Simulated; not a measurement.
Computed results, one entry a study.

## Structural relaxation of C(110) slab, H on the bottom face, stepped (156 atoms)

The cell holds 156 atoms: 132 C and 24 H. Cell: a = 10.089 Å, b = 10.701 Å, c = 17.196 Å, α = 90.0°, β = 90.0°, γ = 90.0°. It derives from C (diamond-structure). diamond-structure C (a = 3.567 A), (110) slab of 6 atomic planes, 4 x 3 surface cells, H on the broken bonds of the bottom face, 10 A of vacuum; the top repeat layer removed from half of the cell (two steps); displaced by a Gaussian of 0.02 A; then relaxed. Regions: slab, 132 atoms (132 C); hydrogen, 24 atoms (24 H). Vacuum lies along c.

```yaml
method: Kohn-Sham DFT, PBEsol, PAW (set soft_2), plane waves
program: unnamed code
settings_of_one_run: cutoff 420 eV, 1×1×1 k-mesh, Fermi-Dirac occupations, smearing width 0.05 eV, threads 4, repeats 1×1×1
cost: 3 runs, 3.9 min in all on 4 threads of Arm Neoverse V2, shared host (the runs of this entry)
notes: One k-point samples the zone, so gaps and level spacings can miss the band edges. The program’s warnings: xc potential rough in thin density. The main run has no spin polarisation, so any moments at edges, vacancies or dangling bonds can’t form in it. Only the Γ point is sampled, in a cell whose shortest periodic width is 10 Å.
energy_change_in_the_relaxation: -96.86 meV/atom
r_m_s_displacement: 0.124 Å
largest_displacement: 0.52 Å
free_energy_per_atom: -210.8638 eV/atom
r_m_s_force_component: 0.7503 eV/Å
spacing_of_highest_filled_and_lowest_empty_level: 1.309 eV
wall_time_of_the_3_dft_runs: 3.9 min
```

Relaxation lowers the energy by 96.9 meV/atom and moves atoms by 0.12 Å r.m.s.; the r.m.s. force component goes from 1.4 to 0.75 eV/Å, held atoms included. By the final cutoffs no bond was broken or made. First to last step the energy falls by 15.110 eV; the largest move, 0.52 Å, is that of C122.

[Logs are printed without paths, hosts, clocks, repeated set-up lines and the standing remarks that a program may print on its own settings, such as how far it seeks lower states.]

[Hosts, paths, dates, database ids (printed as entryN), source tags and the programs' standing remarks are cut or masked in the printed files.]
